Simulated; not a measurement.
# Sensitivity of the G0W0 gap of Al2Se3 (alpha (ferroelectric) quintuple layer)

A base run on Al2Se3 (alpha (ferroelectric) quintuple layer), then changed inputs.

Calculated with an electronic-structure code; G0W0 on PBE, plane waves, PAW; PAW set soft_1.

## (1) Starting point

The cell holds 5 atoms: 3 Se and 2 Al. Its edges and angles: a = 3.790 Å, b = 3.790 Å, c = 35.700 Å, α = 90.0°, β = 90.0°, γ = 120.0°. Vacuum lies along c.

The structure was relaxed with PBE. The runs that relaxed it are not among those shown. The Coulomb interaction is cut off across the vacuum.

## (2) The base run: 6×6×1 mesh, 245 empty bands, screening to 39 eV, PAW set soft_1 files

Now the one-shot GW correction: screening in the RPA, then the self-energy of the levels asked for. This step takes PAW set soft_1 files.

input.yaml reads:

```yaml
crystal:
  lattice:
    - [3.7897032775, 0.0, 0.0]
    - [-1.8948516388, 3.2819793111, 0.0]
    - [0.0, 0.0, 35.7]
  atoms:
    - { symbol: Se, position: [0.0, 0.0, 0.587686756] }
    - { symbol: Al, position: [0.3333333333, 0.6666666667, 0.5559933346] }
    - { symbol: Se, position: [0.3333333333, 0.6666666667, 0.490792555] }
    - { symbol: Al, position: [0.6666666667, 0.3333333333, 0.4464901811] }
    - { symbol: Se, position: [0.0, 0.0, 0.412313244] }
  periodic: [true, true, false]
kpoints:
  mp_grid: { grid: [6, 6, 1] }
hamiltonian:
  xc: pbe
  pseudopotentials: { kind: paw, paw: { folder: soft_1 } }
scf:
  occupations: { method: fixed }
gw:
  n_empty_bands: 245
  ecut_chi: 39.0
  qp_bands: [v2, c2]
  qp_kpoints: band_edges
  screening: { model: contour_deformation }
```

The run is started by

```bash
$ dft run input.yaml --threads 4 --pin off --max-ram 17510MiB --backend cpu --events-out ev --progress --plain --runs-dir out
```

Numbers of over 12 decimals in the logs are rounded to 6 here.

Log:

```text
Engine: dft, aarch64-unknown-linux-gnu
Pseudopotentials: kind: paw
Pseudopotential: Se, paw, valence charge 16, recommended cutoff 420 eV (normal), soft_1/Se.paw
Pseudopotential: Al, paw, valence charge 3, recommended cutoff 420 eV (normal), soft_1/Al.paw
Functional definition: PBE
  parameter kappa = 0.804
  parameter beta = 0.066725
  exchange = pbe_x(kappa = kappa, mu = beta*pi^2/3)
  correlation = pbe_c(beta = beta)
Crystal: 5 atoms, lattice volume = 444.027 Å³
Basis set: ecut = 420 eV, 8687 PW (Γ)
Bands: 33, of which v1, the nominal top of the filled ones, is band 27 counted from 1 (26 counted from 0)
Symmetry: 6 space group operations
Space group: P3m1 (ITA 156), of the structure as read, at distance tolerance 7.6e-5 Å
k-points: 7 of 36 (time reversal used)
Non-local potential: Se, projectors of the file, l = 0: 2, l = 1: 2, l = 2: 3, l = 3: 1
Non-local potential: Al, projectors of the file, l = 0: 2, l = 1: 2, l = 2: 1
PAW form: soft (Blöchl's): semilocal exchange-correlation on the pseudo side does not see the compensation charge
PAW one-centre angular grid: Se, 590 points (default); XC on 64 Gauss nodes
PAW one-centre angular grid: Al, 110 points (default); XC on 64 Gauss nodes
Initial density: superposition of atomic densities (neutral atoms: chi_scale 0, normalization atom)
Initial wavefunctions: pseudopotential atomic-orbital guess
Functional: x = pbe(κ = 0.804, μ = 0.219515), c = pbe(β = 0.066725)
SCF iter   1: F=—  HF=-17486.974191 eV  |F-HF|=—  |Δ(HF+E_count)|=         —  Δρ=1.73e-2  dr2=2.75e0  ethr=3.10e-3  ⟨swp⟩=7.1  Hψ=964  notcnv=0  defer=26
preconditioner: auto → Resta (q_TF=auto, 1.920 Å⁻¹)  ε∞=1.7  [insulator: Δε(μ)=2.515 eV  Ē_g=10.030 eV  n_scr=26 (ndim 8)  ℏωp=8.6 eV  f_vac=0.715  ε∞_Penn≈1.7  vacuum switching on, ρ_ref=7.3e-3 e/Å³]
SCF iter   2: F=—  HF=-17486.704326 eV  |F-HF|=—  |Δ(HF+E_count)|=   2.70e-1  Δρ=9.64e-3  dr2=3.64e0  ethr=3.10e-3  ⟨swp⟩=5.0  Hψ=505  notcnv=0  defer=26
SCF iter   3: F=—  HF=-17486.572616 eV  |F-HF|=—  |Δ(HF+E_count)|=   1.32e-1  Δρ=7.29e-3  dr2=1.55e0  ethr=3.10e-3  ⟨swp⟩=4.6  Hψ=424  notcnv=0  defer=28
SCF iter   4: F=—  HF=-17486.426885 eV  |F-HF|=—  |Δ(HF+E_count)|=   1.46e-1  Δρ=4.02e-3  dr2=3.93e-1  ethr=2.86e-3  ⟨swp⟩=2.9  Hψ=340  notcnv=0  defer=28
SCF iter   5: F=—  HF=-17486.376943 eV  |F-HF|=—  |Δ(HF+E_count)|=   4.99e-2  Δρ=9.38e-4  dr2=1.06e-2  ethr=7.28e-4  ⟨swp⟩=3.6  Hψ=336  notcnv=0  defer=28
SCF iter   6: F=—  HF=-17486.375402 eV  |F-HF|=—  |Δ(HF+E_count)|=   1.54e-3  Δρ=2.29e-4  dr2=6.96e-4  ethr=1.95e-5  ⟨swp⟩=3.9  Hψ=400  notcnv=0  defer=28
SCF iter   7: F=—  HF=-17486.375390 eV  |F-HF|=—  |Δ(HF+E_count)|=   1.25e-5  Δρ=1.01e-4  dr2=3.13e-5  ethr=1.29e-6  ⟨swp⟩=3.0  Hψ=349  notcnv=0  defer=28
[...]
E_aug_tail   = -0.001101  (compensation charges beyond the density's cutoff)
  E_ewald      = 58929.530177
  E_smearing   = -0.000000  (= −TS)
  E_closure    = 0.000000  (closes the sum)
  Σ components = -17486.375425   (vs F -17486.375425, Δ=0.00e0)
--- Band table (eV; the first three rows and the last of 7) ---
  k-point 0: bands = [... 23 lower, -6.0447, -6.0447, -5.6886, -5.6886, -3.8822, -2.5870 (-2.5870°), -1.6453 (-1.6454°), -1.2839, ... 2 higher]
  k-point 1: bands = [... 23 lower, -6.7947, -6.6181, -6.3265, -5.6275, -2.9628, -2.1681 (-2.1680°), -1.6863 (-1.6863°), -0.8589 (-0.8635°), ... 2 higher]
  k-point 2: bands = [... 23 lower, -7.6649, -7.2766, -6.3983, -5.8707, -3.5986, -2.9512, -2.2712, -0.8838 (-0.8838°), ... 2 higher]
  k-point 6: bands = [... 23 lower, -8.2790, -8.1306, -7.5077, -5.9436, -3.3622, -2.3642, -0.8649, -0.7359, ... 2 higher]
  ° read free of the cell's end (the report's vacuum.weakly_bound_levels)
--- G₀W₀: contour deformation, 6 samples at zero and on the imaginary axis and 2 off it, 36 q-points, 245 empty bands' worth ---
  eigenvalues of the whole cell's RPA ε∞ on this k-mesh (on a slab, of 1 + 4πα/V) = 1.2172, 2.6486, 2.6486; static W/v taken at q = 0 is 0.544683
  bands read: the sum over 272 bands ends inside a degenerate multiplet in 1 slot, whose members it reads at an even weight; the widest, k=0: bands 272 to 273 (counted from 1) at 1/2 each
  gw.qp_kpoints: band_edges: 6 of 7 stored k-points solved, in 1 pass; an edge of the gap read off the rows below is read off those points alone
    valence top: of the k-points left out ik 4 came nearest to being solved in a further pass, in band 27 (counted from 1, as in the quasiparticle table): it holds the edge there only if its correction is more favourable than any solved in that band by at least 0.532 eV; those differ by 0.115 eV
    conduction bottom: of the k-points left out ik 4 came nearest to being solved in a further pass, in band 28 (counted from 1, as in the quasiparticle table): it holds the edge there only if its correction is more favourable than any solved in that band by at least 1.389 eV; those differ by 0.259 eV
    ik  band        ε_KS         Σx   Σc(E_QP)       V_xc       Z   E_QP_lin       E_QP  E_QP is
     0    26     -5.6886   -17.4366     2.0330   -15.0040  0.7629    -6.0913    -6.0882  root
     0    27     -5.6886   -17.4366     2.0330   -15.0040  0.7629    -6.0913    -6.0882  root
     0    28     -3.8822    -8.7410    -3.0878   -12.7205  0.7904    -2.9763    -2.9906  root
     0    29     -2.5870    -8.3026    -3.2791   -12.4465  0.7874    -1.7077    -1.7222  root
     1    26     -6.3265   -16.5831     2.2037   -13.8571  0.7511    -6.8557    -6.8488  root
     1    27     -5.6275   -17.4410     2.0029   -15.0487  0.7654    -6.0197    -6.0169  root
     1    28     -2.9628    -8.2864    -3.3093   -12.5141  0.7820    -2.0261    -2.0443  root
     1    29     -2.1681    -7.7002    -3.4212   -11.9719  0.7758    -1.3006    -1.3175  root
[...]
6    26     -7.5077   -16.7192     2.3507   -13.8469  0.7371    -8.0376    -8.0292  root
     6    27     -5.9436   -16.8305     2.1800   -14.1532  0.7517    -6.4469    -6.4409  root
     6    28     -3.3622    -6.5218    -3.2364   -10.4176  0.7820    -2.6949    -2.7029  root
     6    29     -2.3642    -8.1669    -3.4123   -12.5262  0.7749    -1.3958    -1.4172  root
[key lines of the parts left out:]
SCF converged after 10 iterations
Free energy (F): -17486.375425 eV
Fermi energy:    -5.627485 eV
```

Run time: 2 min. Hardware: 4 threads of Arm Neoverse V1, shared host; peak memory 2.7 GiB; 7.8 min of CPU time.

Numbers from this step:

| Quantity | Value |
| --- | --- |
| bands summed | 272 |
| plane waves in the screening matrix | 211 |
| q-points in the mesh | 36 |
| G0W0 gap on the mesh | 2.800 eV |
| k of the valence top | 0, 0.1667, 0 |
| k of the conduction bottom | 0, -0.5, 0 |
| starting gap on the mesh | 1.702 eV |
| Z at the valence top | 0.7654 |
| Z at the conduction bottom | 0.7861 |
| least direct G0W0 gap on the computed points | 3.098 eV |

The gap on the mesh goes from 1.70 eV to 2.80 eV, a correction of +1.10 eV. Between the two edge states, bare exchange in place of the xc potential would open the gap by 6.26 eV, and correlation takes back 5.16 eV.

## (3) Variant: frequency model

Changes to input.yaml since step 2:

```diff
@@ -24,2 +24,2 @@
   qp_kpoints: band_edges
-  screening: { model: contour_deformation }
+  screening: { model: godby_needs }
```

Log:

```text
[...]
Crystal: 5 atoms, lattice volume = 444.027 Å³
Basis set: ecut = 420 eV, 8687 PW (Γ)
Bands: 33, of which v1, the nominal top of the filled ones, is band 27 counted from 1 (26 counted from 0)
Symmetry: 6 space group operations
[...]
k-points: 7 of 36 (time reversal used)
[...]
SCF iter   1: F=—  HF=-17486.974191 eV  |F-HF|=—  |Δ(HF+E_count)|=         —  Δρ=1.73e-2  dr2=2.75e0  ethr=3.10e-3  ⟨swp⟩=7.1  Hψ=964  notcnv=0  defer=26
[...]
SCF iter  10: F=-17486.375425 eV  HF=-17486.375425 eV  |F-HF|=3.41e-8  |Δ(HF+E_count)|=   1.91e-7  Δρ=2.72e-6  dr2=9.09e-8  ethr=1.85e-10  ⟨swp⟩=17.7  Hψ=1479  notcnv=0
SCF 1 converged in 10 iterations: F = -17486.375425 eV  dr2 = 9.09e-8
[...]
NSCF: frozen V_eff on 7 k-points
G₀W₀ screening: q 1/7
[... further progress lines ...]
SCF converged after 10 iterations
Free energy (F): -17486.375425 eV
[...]
Internal energy: -17486.375425 eV  (E = F + TS)
E sigma→0 (E₀):  -17486.375425 eV
Fermi energy:    -5.627485 eV
[...]
--- Band table (eV; the first three rows and the last of 7) ---
  k-point 0: bands = [... 23 lower, -6.0447, -6.0447, -5.6886, -5.6886, -3.8822, -2.5870 (-2.5870°), -1.6453 (-1.6454°), -1.2839, ... 2 higher]
  k-point 1: bands = [... 23 lower, -6.7947, -6.6181, -6.3265, -5.6275, -2.9628, -2.1681 (-2.1680°), -1.6863 (-1.6863°), -0.8589 (-0.8635°), ... 2 higher]
  k-point 2: bands = [... 23 lower, -7.6649, -7.2766, -6.3983, -5.8707, -3.5986, -2.9512, -2.2712, -0.8838 (-0.8838°), ... 2 higher]
  k-point 6: bands = [... 23 lower, -8.2790, -8.1306, -7.5077, -5.9436, -3.3622, -2.3642, -0.8649, -0.7359, ... 2 higher]
  ° read free of the cell's end (the report's vacuum.weakly_bound_levels)
--- G₀W₀: ω_p = 26.1987 eV, 36 q-points, 245 empty bands' worth ---
[...]
GN-PPA: 570962/2193847 pairs with Re ω̃² < 0 across q-mesh
[...]
0    26     -5.6886   -17.4366     2.0242   -15.0040  0.7890    -6.0984    -6.0970  root
     0    27     -5.6886   -17.4366     2.0242   -15.0040  0.7890    -6.0984    -6.0970  root
     0    28     -3.8822    -8.7410    -3.0853   -12.7205  0.8082    -2.9811    -2.9880  root
     0    29     -2.5870    -8.3026    -3.2785   -12.4465  0.8071    -1.7151    -1.7216  root
     1    26     -6.3265   -16.5831     2.1610   -13.8571  0.7865    -6.8944    -6.8915  root
     1    27     -5.6275   -17.4410     1.9946   -15.0487  0.7908    -6.0265    -6.0252  root
     1    28     -2.9628    -8.2864    -3.2938   -12.5141  0.8032    -2.0205    -2.0289  root
     1    29     -2.1681    -7.7002    -3.4030   -11.9719  0.8008    -1.2922    -1.2993  root
[...]
6    26     -7.5077   -16.7192     2.2819   -13.8469  0.7812    -8.1016    -8.0981  root
     6    27     -5.9436   -16.8305     2.1484   -14.1532  0.7859    -6.4751    -6.4726  root
     6    28     -3.3622    -6.5218    -3.2470   -10.4176  0.8029    -2.7098    -2.7135  root
     6    29     -2.3642    -8.1669    -3.3882   -12.5262  0.7992    -1.3839    -1.3931  root
```

Elapsed: 1.9 min, on 4 threads; peak memory 2.8 GiB.

The G0W0 gap on the mesh is 2.797 eV.

Against the base:

| setting | base | variant |
| --- | --- | --- |
| frequency model | contour deformation | plasmon pole |

| quantity | variant | base |
| --- | --- | --- |
| starting gap on the mesh | 1.702 | 1.702 |
| G0W0 gap on the mesh | 2.797 | 2.800 |
| least direct G0W0 gap on the computed points | 3.109 | 3.098 |
| Z at the valence top | 0.791 | 0.765 |
| Z at the conduction bottom | 0.805 | 0.786 |

## (4) Results

```json
{
 "base": "2.80 eV, 2 min",
 "frequency model": "2.80 eV, 1.9 min"
}
```

**Reading.** Frequency model: the gap moves by −0.003 eV. All runs here use a coarse mesh and modest cutoffs; they test settings and are not final values. Mesh or cutoff lie under what a gap needs, so these runs test behaviour and cost; their gaps are not to be quoted. The mesh in the plane is coarse for a sheet; gap and any exciton binding can still move on denser ones. The many-body steps are scalar-relativistic: spin-orbit coupling is not in them.

[Paths, hosts, dates, memory and timing lines, banners, echoed tables and standing remarks are left out of the program output.]

[Logs are printed without paths, hosts, clocks, repeated set-up lines and the standing remarks that a program may print on its own settings, such as how far it seeks lower states.]

[Runs of the session that timed out or met a known fault of the program may be left out.]

[Cells called generated may have been cut or substituted from an entry of the Crystallography Open Database or the Materials Project.]

[Hosts, paths, dates, database ids (printed as entryN), source tags and the programs' standing remarks are cut or masked in the printed files.]
